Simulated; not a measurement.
**4-layer 2H-CrTe2 (2H stacking) in a perpendicular field**

What dipole does a perpendicular field induce in the 4-layer 2H-CrTe2 (2H stacking), and does the gap follow? A positive field points along +c.

Main program and level: unnamed code; plane-wave DFT, LDA, built-in PAW, in the first sound run; inputs show where later runs differ.

Report form: the programs' logs are mostly left out.

## (1) The starting structure

The cell holds 12 atoms: 8 Te and 4 Cr. Cell: a = 3.690 Å, b = 3.690 Å, c = 76.022 Å, α = 90.0°, β = 90.0°, γ = 120.0°. Regions: layer 1: 2H-CrTe2, 3 atoms (2 Te and 1 Cr); layer 2: 2H-CrTe2, 3 atoms (2 Te and 1 Cr); layer 3: 2H-CrTe2, 3 atoms (2 Te and 1 Cr); layer 4: 2H-CrTe2, 3 atoms (2 Te and 1 Cr). Vacuum lies along c.

## (2) Relaxation

The starting cell is a guess, so the in-plane lattice and the atoms are relaxed first, with the slab cut off from its images along the normal.

File input.yaml:

```yaml
crystal:
  lattice:
    - [3.69, 0.0, 0.0]
    - [-1.845, 3.19563374, 0.0]
    - [0.0, 0.0, 76.0215079912]
  atoms:
    - { symbol: Te, position: [0.3333333333, 0.6666666667, 0.3518741039] }
    - { symbol: Cr, position: [0.0, 0.0, 0.3726272899] }
    - { symbol: Te, position: [0.3333333333, 0.6666666667, 0.393380476] }
    - { symbol: Te, position: [0.0, 0.0, 0.4367892439] }
    - { symbol: Cr, position: [0.3333333333, 0.6666666667, 0.45754243] }
    - { symbol: Te, position: [0.0, 0.0, 0.478295616] }
    - { symbol: Te, position: [0.3333333333, 0.6666666667, 0.521704384] }
    - { symbol: Cr, position: [0.0, 0.0, 0.54245757] }
    - { symbol: Te, position: [0.3333333333, 0.6666666667, 0.5632107561] }
    - { symbol: Te, position: [0.0, 0.0, 0.606619524] }
    - { symbol: Cr, position: [0.3333333333, 0.6666666667, 0.6273727101] }
    - { symbol: Te, position: [0.0, 0.0, 0.6481258961] }
  periodic: [true, true, false]
kpoints:
  mp_grid: { grid: [12, 12, 1] }
hamiltonian:
  xc: lda
scf:
  occupations: { method: fermi_dirac, width: 0.05 }
  convergence: { dr2_threshold: 1.0e-09 }
relax:
  f_tol: 0.004
  max_steps: 90
  cell: {}
output:
  write_potential: true
  write_density: true
  volumetric_format: npy
```

Started as:

```sh
dft run input.yaml --threads 4 --pin off --max-ram 12288MiB --backend cpu --events-out ev --progress --plain --runs-dir out
```

Run time: 12 min. Hardware: 4 threads of Arm Neoverse V1, shared host; peak memory 3 GiB.

Relaxation path:

```csv
step,energy less that of the first step (eV),largest force component (eV/Å),volume (Å³)
1,0.0000,0.2393,896.44
2,-1.3405,0.4380,811.18
3,-1.3186,1.2997,736.07
4,-1.6055,0.1291,772.28
5,-1.6375,0.0980,765.75
6,-1.6605,0.0334,758.13
7,-1.6662,0.0114,759.36
8,-1.6676,0.0299,758.23
9,-1.6679,0.0090,758.33
10,-1.6680,0.0043,757.99
11,-1.6680,0.0019,758.06
12*,-1.6574,0.0015,758.06
13,-1.6575,0.0002,757.74
14*,-1.6574,0.0002,757.74
```

Relaxation steps marked * repeat the geometry before them on a plane-wave basis chosen anew for their cell, so energy and pressure can jump there. Relaxation step 3 was tried and not accepted.

Forces are held to the 12 operations that the run works with; a distortion that breaks them can't arise in this run.

```csv
cell as run,before,after,change
a (Å),3.690,3.393,-8.1 %
b (Å),3.690,3.393,-8.1 %
```

The atoms that moved most (Å, along periodic axes as changes of fractional coordinates times the final cell, across vacuum about the mean position):

| atom | dx | dy | dz | length |
| --- | --- | --- | --- | --- |
| Te12 | 0.000 | 0.000 | 0.528 | 0.528 |
| Te1 | 0.000 | 0.000 | -0.528 | 0.528 |
| Cr2 | 0.000 | 0.000 | -0.423 | 0.423 |
| Cr11 | 0.000 | 0.000 | 0.423 | 0.423 |
| Te3 | 0.000 | 0.000 | -0.314 | 0.314 |
| Te10 | 0.000 | 0.000 | 0.314 | 0.314 |
| Te9 | 0.000 | 0.000 | 0.251 | 0.251 |
| Te4 | 0.000 | 0.000 | -0.251 | 0.251 |

This step gave:

* energy at zero smearing: -67910.9098 eV

The lattice constant a goes from 3.690 to 3.393 Å.

## (3) Single point, field 0, start network

A sawtooth potential applies the field, turning back in the middle of the vacuum. With the dipole correction the typed value is the field outside the slab. The induced dipole is small, so the SCF threshold is tight.

The cell differs from the one that the last finished run ended in (c 76.022 → 41.578 Å).

File input.yaml:

```yaml
crystal:
  lattice:
    - [3.3925485536, 0.0, 0.0]
    - [-1.6962742768, 2.938033231, 0.0]
    - [0.0, 0.0, 41.5783447094]
  atoms:
    - { symbol: Te, position: [0.3333333333, 0.6666666667, 0.2164588336] }
    - { symbol: Cr, position: [0.0, 0.0, 0.2569349718] }
    - { symbol: Te, position: [0.3333333333, 0.6666666667, 0.2975059868] }
    - { symbol: Te, position: [0.0, 0.0, 0.3783817557] }
    - { symbol: Cr, position: [0.3333333333, 0.6666666667, 0.4189341826] }
    - { symbol: Te, position: [0.0, 0.0, 0.4594872018] }
    - { symbol: Te, position: [0.3333333333, 0.6666666667, 0.5405127982] }
    - { symbol: Cr, position: [0.0, 0.0, 0.5810658174] }
    - { symbol: Te, position: [0.3333333333, 0.6666666667, 0.6216182443] }
    - { symbol: Te, position: [0.0, 0.0, 0.7024940132] }
    - { symbol: Cr, position: [0.3333333333, 0.6666666667, 0.7430650282] }
    - { symbol: Te, position: [0.0, 0.0, 0.7835411664] }
kpoints:
  mp_grid: { grid: [18, 18, 1] }
  band_path:
    path: [[0, 0, 0], [0.5, 0, 0], [0.33333333, 0.33333333, 0], [0, 0, 0]]
    npoints: 16
hamiltonian:
  xc: lda
scf:
  occupations: { method: fermi_dirac, width: 0.02585 }
  convergence: { dr2_threshold: 1.0e-10 }
efield:
  axis: 3
  dipole_correction: true
  ramp_position: 0.97
  ramp_width: 0.06
  amplitude: 0
output:
  dos: { projected: true, e_range: [-6, 5] }
  bader: true
  write_potential: true
  write_density: true
  volumetric_format: npy
  elf: true
```

Run time: 3.4 min. Hardware: 4 threads; peak memory 2.6 GiB.

Numbers from this step:

```yaml
dipole_along_the_normal: -2.43e-6 e·Å
gap_along_the_path: 0.4724 eV
smallest_direct_gap_along_the_path: 0.5466 eV
ionisation_energy_upper_face: 4.958 eV
electron_affinity_upper_face: 4.485 eV
gap_the_smaller_of_path_and_mesh: 0.4724 eV
```

The electron's electrostatic potential energy less the Fermi level oscillates, so the rows of the table below give means over windows of 2 Å about each position, cut where the curve ends. Its maxima inside the range that stand out by 2 % of the span (Å: eV): 13.6: 0.230, 14.6: 0.248, 20.2: 0.260, 21.4: 0.260, 27.0: 0.248, 28.0: 0.230. Its minima: 10.7: -6.31, 14.0: -0.252, 17.5: -6.31, 20.8: -0.248, 24.1: -6.31, 27.6: -0.252, 30.9: -6.31.

Running mean over a fixed 2.7 Å (it still follows the layers) of the planar mean; the ramp of the sawtooth is left out. Electron's electrostatic potential energy less the Fermi level against z; means over each step:

```
z (Å)  electron's electrostatic potential energy less the Fermi level (eV)
    4                                                                 4.72
    6                                                                 4.42
    8                                                                0.392
   10                                                                -5.24
   12                                                                -3.86
   14                                                              -0.0406
   16                                                                -3.60
   18                                                                -5.38
   20                                                               -0.784
   22                                                                -1.62
   24                                                                -5.66
   26                                                                -2.45
   28                                                               -0.343
   30                                                                -4.86
   32                                                                -4.38
   34                                                                 1.63
   36                                                                 4.63
   38                                                                 4.72
```

The density of states has structure finer than the step of the table below, so its rows give means over 0.25 eV, whole bins alone (the curve runs from -6 to 2.22 eV). Peaks (eV: height): -2.580: 15.9, -1.730: 38.8, -1.670: 31.8, -0.840: 19.3, -0.730: 21.9, 0.510: 28.1, 0.640: 39.2.

Table of density of states by energy, zero at the Fermi level of the run, which the smearing sets inside the gap; means over each step:

| energy (eV) | density of states (states/eV a cell) |
| --- | --- |
| -5.75 | 4.41 |
| -5.50 | 7.06 |
| -5.25 | 9.04 |
| -5.00 | 8.84 |
| -4.75 | 7.41 |
| -4.50 | 5.22 |
| -4.25 | 5.42 |
| -4.00 | 8.10 |
| -3.75 | 10.0 |
| -3.50 | 9.56 |
| -3.25 | 9.21 |
| -3.00 | 7.57 |
| -2.75 | 7.69 |
| -2.50 | 9.29 |
| -2.25 | 10.3 |
| -2.00 | 9.33 |
| -1.75 | 19.6 |
| -1.50 | 19.3 |
| -1.25 | 13.7 |
| -1.00 | 7.83 |
| -0.75 | 17.8 |
| -0.50 | 9.87 |
| -0.25 | 1.88 |
| 0.00 | 0 |
| 0.25 | 2.74 |
| 0.50 | 18.5 |
| 0.75 | 21.0 |
| 1.00 | 10.7 |
| 1.25 | 10.1 |
| 1.50 | 9.59 |
| 1.75 | 8.44 |
| 2.00 | 6.84 |

Projected DOS per atom over height of the atomic layer and energy from the Fermi level. Layers: Te Cr Te Te Cr Te Te Cr Te Te Cr Te from below.

Ten even steps from '_' (0.01 states/eV) to '@' (4.06 states/eV), each cell a mean:
```
........::....::........
..::....::....::....::..
..--....--....--....--..
..++....==....==....++..
..@@....@@....@@....@@..
__..____..____..____..__
________________________
__++....++....++....++__
..++__..==____==..__++..
::==::..++....++..::==::
--++----++----++----++--
..::....::....::....::..
..::....::....::....::..
........................
........................
::..::::..::::..::::..::
....::::........::::....
..__....__....__....__..
..__....__....__....__..
::..::::__::::__::::..::
..__..::__::::__::..__..
____....__....__....____
```
Columns: height of the atomic layer (Å) from 9 to 32.6 (not evenly spaced); rows upwards: energy from the Fermi level (eV) from -5.96 to 2.23.

Electronic bands along the path, in eV, zero at the Fermi level of the run, which the smearing sets inside the gap:

| point | band 89 | band 90 | band 91 | band 92 | band 93 | band 94 | band 95 | band 96 |
| --- | --- | --- | --- | --- | --- | --- | --- | --- |
| Γ | -0.88 | -0.34 | -0.26 | -0.23 | 2.99 | 2.99 | 2.99 | 2.99 |
| halfway | -0.98 | -0.87 | -0.87 | -0.86 | 0.73 | 0.80 | 0.90 | 0.98 |
| M | -0.82 | -0.75 | -0.67 | -0.62 | 0.46 | 0.48 | 0.50 | 0.52 |
| halfway | -0.64 | -0.58 | -0.52 | -0.47 | 0.40 | 0.42 | 0.44 | 0.45 |
| K | -0.45 | -0.41 | -0.35 | -0.31 | 0.24 | 0.24 | 0.24 | 0.24 |
| halfway | -0.80 | -0.76 | -0.73 | -0.72 | 0.49 | 0.59 | 0.72 | 0.87 |
| Γ | -0.88 | -0.34 | -0.26 | -0.23 | 2.99 | 2.99 | 2.99 | 2.99 |

Valence density in the ca plane at fractional y = 0.667, with atoms of Te and Cr within 0.2 Å of it. It is the smooth field of the valence electrons, not physical close to the nuclei.

Ten steps, logarithmic in the rise over the least value, from '0' (0 e/Å³) to '9' (18 e/Å³), each cell a mean:
```
00000000000000000011111222111111000112322111
00000000000000000011111222111110000122322111
00000000000000000112222122222221000112222211
00000000000000001234432211234432100011222234
00000000000000001357753211247764210001112478
00000000000000001379973211358985210000112699
00000000000000001368873211258974210001112589
00000000000000001245642211235653100011122356
00000000000000000122322211222321100012222222
```
Columns run along c (16.0 Å, from fractional 0.04 to 0.43 of the cell), rows up along a (3.4 Å). Atoms in or near the plane, at fractional coordinates: Te at (0.22, 0.33), Te at (0.30, 0.33), Cr at (0.42, 0.33).

ELF in the ca plane at fractional y = 0.667, with atoms of Te and Cr within 0.2 Å of it. It is the smooth field of the valence electrons, not physical close to the nuclei.

Ten even steps from '0' (0.00) to '9' (0.92), each cell a mean:
```
00000000000000001234442111234432102566555532
00000000000000000122332111123321002666555533
00000000000000124555554211355555311465556421
00000000000002467765456423554456621244554222
00000000000014688742135423542136751012332367
00000000000025798630014423430015761001221599
00000000000024788630024423430025761011232489
00000000000013578753345423553346741123443245
00000000000000246765565312465556511355555311
```
Columns run along c (16.0 Å, from fractional 0.04 to 0.43 of the cell), rows up along a (3.4 Å). Atoms in or near the plane, at fractional coordinates: Te at (0.22, 0.33), Te at (0.30, 0.33), Cr at (0.42, 0.33).

Electrostatic potential energy in the ca plane at fractional y = 0.667, with atoms of Te and Cr within 0.2 Å of it. With pseudopotentials it is smooth inside the atoms' cores, unlike the true potential.

Ten even steps from '0' (-15 eV) to '9' (23 eV), each cell a mean:
```
66666666666666666655555434555556666542124555
66666666666666666665555433555556666542124566
66666666666666666554445444554445666653234555
66666666666666666421114555421113566655455311
66666666666666665227831455316841466666554000
66666666666666665159970455239981366666653000
66666666666666665149950455229971466666653000
66666666666666665313312555412412566665554200
66666666666666666532234545542234666654344443
```
Columns run along c (16.0 Å, from fractional 0.04 to 0.43 of the cell; values clipped at the 3rd and 97th percentile), rows up along a (3.4 Å). Atoms in or near the plane, at fractional coordinates: Te at (0.22, 0.33), Te at (0.30, 0.33), Cr at (0.42, 0.33).

The gap is 0.47 eV, with the valence edge 4.96 eV and the conduction edge 4.49 eV under the upper vacuum level. Spin-orbit coupling, left out in this run, matters for the bands of elements this heavy.

## (4) Single point, field 0.1 V/Å

Edit input.yaml of step 3 so:

```diff
@@ -33,6 +33,4 @@
   ramp_width: 0.06
-  amplitude: 0
+  amplitude: 0.1
 output:
-  dos: { projected: true, e_range: [-6, 5] }
-  bader: true
   write_potential: true
@@ -40,2 +38 @@
   volumetric_format: npy
-  elf: true
```

Run time: 3.7 min. Hardware: 4 threads; peak memory 2.2 GiB.

The dipole is 0.137 e·Å, and the gap 0.372 eV.

## (5) Atoms held, field -0.1 V/Å

Edit input.yaml of step 4 so:

```diff
@@ -33,3 +33,3 @@
   ramp_width: 0.06
-  amplitude: 0.1
+  amplitude: -0.1
 output:
```

It took 3.7 min on 4 threads; peak memory 2.2 GiB.

The dipole is -0.137 e·Å, and the gap 0.372 eV.

## (6) Single point, field 0.2 V/Å

Edit input.yaml of step 5 so:

```diff
@@ -33,3 +33,3 @@
   ramp_width: 0.06
-  amplitude: -0.1
+  amplitude: 0.2
 output:
```

Wall time 3.8 min (4 threads); peak memory 2.3 GiB; 15 min of CPU time.

The dipole is 0.274 e·Å, and the gap 0.254 eV.

## (7) Atoms held, field -0.2 V/Å

Edit input.yaml of step 6 so:

```diff
@@ -33,3 +33,3 @@
   ramp_width: 0.06
-  amplitude: 0.2
+  amplitude: -0.2
 output:
```

The job ended after 3.8 min (4 threads; peak memory 2.2 GiB).

The dipole is -0.274 e·Å, and the gap 0.254 eV.

## (8) Single point, field 0.35 V/Å

Edit input.yaml of step 7 so:

```diff
@@ -31,6 +31,8 @@
   dipole_correction: true
-  ramp_position: 0.97
-  ramp_width: 0.06
-  amplitude: -0.2
+  ramp_position: 0.9638
+  ramp_width: 0.0724
+  amplitude: 0.35
 output:
+  dos: { projected: true, e_range: [-6, 5] }
+  bader: true
   write_potential: true
@@ -38 +40,2 @@
   volumetric_format: npy
+  elf: true
```

Run time: 4 min. Hardware: 4 threads; peak memory 2.6 GiB.

The dipole is 0.484 e·Å, and the gap 0.128 eV.

## (9) Response, atoms held

This step: plane-wave DFT, LDA, built-in PAW; response to a field along the normal, atoms held.

The dipoles give the slope, and the difference of two potentials shows where the field is screened.

Numbers from this step:

```yaml
equivalent_conductor_thickness_p_eps_0ae: 24.87 Å
distance_between_the_outer_atoms: 23.58 Å
```

The dipole of the cell by applied field:

| applied field (V/Å) | dipole of the cell (e·Å) |
| --- | --- |
| -0.200 | -0.274 |
| -0.100 | -0.137 |
| 0.000 | -2.4e-6 |
| 0.100 | 0.137 |
| 0.200 | 0.274 |
| 0.350 | 0.484 |

Local field over the applied field, running mean. From the potentials at -0.1 and 0.1 V/Å; running mean over 2.5 Å. The local field over applied field by z:

```csv
z (Å),local field over applied field
5,0.989
6,0.927
7,0.695
8,0.355
9,0.0952
10,0.0329
11,0.0254
12,0.0408
13,0.108
14,0.153
15,0.116
16,0.0437
17,0.0228
18,0.0245
19,0.0514
20,0.128
21,0.151
22,0.0945
23,0.0349
24,0.0211
25,0.0283
26,0.0684
27,0.142
28,0.144
29,0.0726
30,0.0326
31,0.0243
32,0.0461
33,0.181
34,0.499
35,0.819
36,0.966
37,0.996
```

Electrons, planar mean, per unit field. Induced electron density against z:

```
z (Å)  induced electron density (e/Å³ per V/Å)
    5                                   4.9e-5
    6                                   3.7e-4
    7                                  0.00194
    8                                  0.00277
    9                                   6.5e-4
   10                                  -4.8e-4
   11                                   1.8e-4
   12                                  -1.8e-4
   13                                  -5.1e-4
   14                                  -1.3e-4
   15                                   6.5e-4
   16                                   2.0e-4
   17                                  -2.1e-4
   18                                   2.9e-4
   19                                  -3.3e-4
   20                                  -8.9e-4
   21                                   5.1e-4
   22                                   4.5e-4
   23                                   1.5e-4
   24                                  -7.4e-5
   25                                   1.6e-4
   26                                  -5.4e-4
   27                                 -0.00100
   28                                   9.6e-4
   29                                   5.5e-4
   30                                  -1.1e-4
   31                                  -8.1e-5
   32                                  -2.9e-4
   33                                  -6.9e-4
   34                                 -0.00325
   35                                 -0.00104
   36                                  -1.6e-4
   37                                  -2.0e-5
```

The smaller of the gaps on the path and on the k-mesh, counted as 0 under 0.03 eV. Gap against applied field:

```csv
applied field (V/Å),gap (eV)
-0.200,0.255
-0.100,0.372
0.000,0.472
0.100,0.372
0.200,0.255
0.350,0.128
```

By hand: between -0.1 and 0.1 V/Å the dipole changes by 0.2740 e·Å, a slope of 1.370 e·Å²/V. A perfect conductor of thickness t has p = ε₀AEt, so t = 180.95 × 1.370 / 9.967 = 24.87 Å (e/ε₀ = 180.95 V·Å, A in Å²).

The induced dipole is that of a conductor 24.87 Å thick.

## (10) Field on, atoms free, field 0.1 V/Å

This step: plane-wave DFT, LDA, built-in PAW.

Now the atoms may follow the field. A weak field makes forces of meV/Å to tens of meV/Å, so the force tolerance is set well below the usual one.

Edit input.yaml of step 8 so:

```diff
@@ -19,6 +19,3 @@
 kpoints:
-  mp_grid: { grid: [18, 18, 1] }
-  band_path:
-    path: [[0, 0, 0], [0.5, 0, 0], [0.33333333, 0.33333333, 0], [0, 0, 0]]
-    npoints: 16
+  mp_grid: { grid: [12, 12, 1] }
 hamiltonian:
@@ -31,8 +28,9 @@
   dipole_correction: true
-  ramp_position: 0.9638
-  ramp_width: 0.0724
-  amplitude: 0.35
+  ramp_position: 0.97
+  ramp_width: 0.06
+  amplitude: 0.1
+relax:
+  f_tol: 0.001
+  max_steps: 60
 output:
-  dos: { projected: true, e_range: [-6, 5] }
-  bader: true
   write_potential: true
@@ -40,2 +38 @@
   volumetric_format: npy
-  elf: true
```

Elapsed: 3.8 min, on 4 threads; peak memory 1.5 GiB; 15 min of CPU time.

Hardly anything moved in the relaxation; the energy changed by under 0.2 meV an atom.

Numbers from this step:

```yaml
dipole_along_the_normal: 0.1375 e·Å
```

The relaxation took 5 steps and lowered the energy by 2.6e-5 eV; the largest force on the free atoms ends at 4.4e-4 eV/Å.

The dipole is 0.138 e·Å, and the gap on the mesh 0.378 eV.

## (11) Field on, atoms free, field -0.1 V/Å

The opposite sign, again from the field-free geometry; the difference of the two cancels what relaxes without a field.

Edit input.yaml of step 10 so:

```diff
@@ -30,3 +30,3 @@
   ramp_width: 0.06
-  amplitude: 0.1
+  amplitude: -0.1
 relax:
```

It took 3.7 min on 4 threads; peak memory 1.5 GiB.

No atom moved by 0.005 Å in the relaxation.

This step gave:

| Quantity | Value |
| --- | --- |
| dipole along the normal | -0.1375 e·Å |

The relaxation took 5 steps and lowered the energy by 2.6e-5 eV; the largest force on the free atoms ends at 4.4e-4 eV/Å.

The dipole is -0.138 e·Å, and the gap on the mesh 0.378 eV.

(Continued in part 2 of 2.)

[Logs are printed without paths, hosts, clocks, repeated set-up lines and the standing remarks that a program may print on its own settings, such as how far it seeks lower states.]

[Hosts, paths, dates, database ids (printed as entryN), source tags and the programs' standing remarks are cut or masked in the printed files.]

[Maps of the electrostatic potential energy from the program leave out the sawtooth potential of an applied field or a dipole correction, so their vacuum need not be flat; planar profiles and work functions include it.]

[The density of states shown here was stored with 400 of the rows of the run's finer table, so its peaks can read low, often by over a quarter, or be missed, and its means over a window can be off by a tenth or more.]
